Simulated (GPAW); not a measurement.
# Calculated records

```cif
data_si2moas4
_symmetry_space_group_name_H-M 'P 1'
_symmetry_Int_Tables_number 1
_cell_length_a 3.6106
_cell_length_b 3.6106
_cell_length_c 25.9996
_cell_angle_alpha 90.000
_cell_angle_beta 90.000
_cell_angle_gamma 120.000
_cell_volume 293.54
loop_
_atom_site_label
_atom_site_type_symbol
_atom_site_fract_x
_atom_site_fract_y
_atom_site_fract_z
_atom_site_occupancy
As1 As 0.00000 0.00000 0.30770 1
Si2 Si 0.33333 0.66667 0.35105 1
As3 As 0.33333 0.66667 0.44243 1
Mo4 Mo 0.00000 0.00000 0.50000 1
As5 As 0.33333 0.66667 0.55757 1
Si6 Si 0.33333 0.66667 0.64895 1
As7 As 0.00000 0.00000 0.69230 1
_calc_subject 'MoSi2As4 monolayer: work function by functional and basis'
_calc_method 'GPAW, PAW setups; slab in vacuum (and 2 further levels or steps)'
_calc_program 'GPAW 26.7.0'
_calc_settings_of_one_run 'mode pw, cutoff 400 eV, PBE, k mesh (9, 9), fermi-dirac smearing, smearing width 0.05 eV, nbands 200, dipole on, probe 5.8 Å, vac 8 Å'
_calc_cost '9 runs, 78 min in all on 1 thread of Arm Neoverse N1, shared host (the runs of this entry)'
_calc_notes 'Work functions of a gapped slab move with the place of the Fermi level in the gap; over the runs without a planted fault the highest filled level on the mesh lies 4.76 (lcao) to 5.33 eV (vdW-DF2) under the upper vacuum level. The layer’s cell and atoms come from the relaxation; spin-orbit coupling and temperature are left out.'
_calc_work_function_both_faces_fermi_level_placed_in_the_gap_by_the_smearing '4.59 eV'
_calc_ionisation_energy_from_the_upper_face_highest_filled_level_on_the_mesh '4.97 eV'
_calc_electron_affinity_from_the_upper_face_lowest_empty_kohn_sham_level_on_the_mesh '4.21 eV'
_calc_dipole_along_the_normal '-1.3e-4 e Å, near the numerical noise'
```

[Logs are printed without paths, hosts, clocks, repeated set-up lines and the standing remarks that a program may print on its own settings, such as how far it seeks lower states.]

[Hosts, paths, dates, database ids (printed as entryN), source tags and the programs' standing remarks are cut or masked in the printed files.]
